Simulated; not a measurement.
Entries from a set of simulations; values are calculated unless marked as measured.

## Stretching the linear Pr chain, moments started antiparallel

The cell holds 2 atoms: 2 Pr. Its edges and angles: a = 7.500 Å, b = 7.500 Å, c = 5.584 Å, α = 90.0°, β = 90.0°, γ = 90.0°. Vacuum lies along a and b. The structure's axis is c.

| Property | Result |
| --- | --- |
| method | DFT PBE, plane waves, PAW; relaxation of a chain's period (and 1 further level or step) |
| program | unnamed code |
| settings of one run | cutoff 420 eV, 1×1×11 k-mesh, Fermi-Dirac occupations, smearing width 0.05 eV, collinear spin, starting moments 3 -3 μB |
| cost | 11 runs, 37 min in all on 4 threads of Arm Neoverse V2, shared host (the runs of this entry) |
| notes | In doubt: warnings of the run leave room for a lower electronic state, so energies may not be the lowest and differences between runs may mislead; a part-filled 4f shell, where there is one, can sit in one of many states, so energies may not be the lowest and differences between runs may mislead; derivatives with an open 4f shell can jump between states (in some of the runs), which bears on forces and vibrations. The run is spin-polarised, with a total moment of 0.00 μB a cell (absolute 4.50). Values taken over the cell’s volume include its vacuum. The program’s warnings: other magnetic order. Spin-orbit coupling is left out. Spin-orbit coupling is left out, which matters for the bands of heavy atoms. The open f shell is treated without a Hubbard term, so its bands lie too near the Fermi level. No search over magnetic orders was made; another may lie lower. |
| relaxed cell length | 5.584 Å |
| conductance at period × 0.88 | 0.515 G₀ |
| conductance at period × 1.0 | 3.84 G₀ |
| conductance at period × 1.13 | 3.62 G₀ |
| conductance at period × 1.3 | 2.02 G₀ |
| absolute moment at period × 0.88 | 3.57 μB |
| absolute moment at period × 1.0 | 4.48 μB |
| absolute moment at period × 1.3 | 6.80 μB |

The moment is 3.57 μB at the shortest period and 6.80 μB at the longest; it jumps by 1.64 μB between two neighbouring lengths, a change of magnetic state rather than a smooth growth. The conductance goes from 0.515 G₀ at the shortest period to 2.02 G₀ at the longest, while the magnetic state changes too.

[Hosts, paths, dates, database ids (printed as entryN), source tags and the programs' standing remarks are cut or masked in the printed files.]
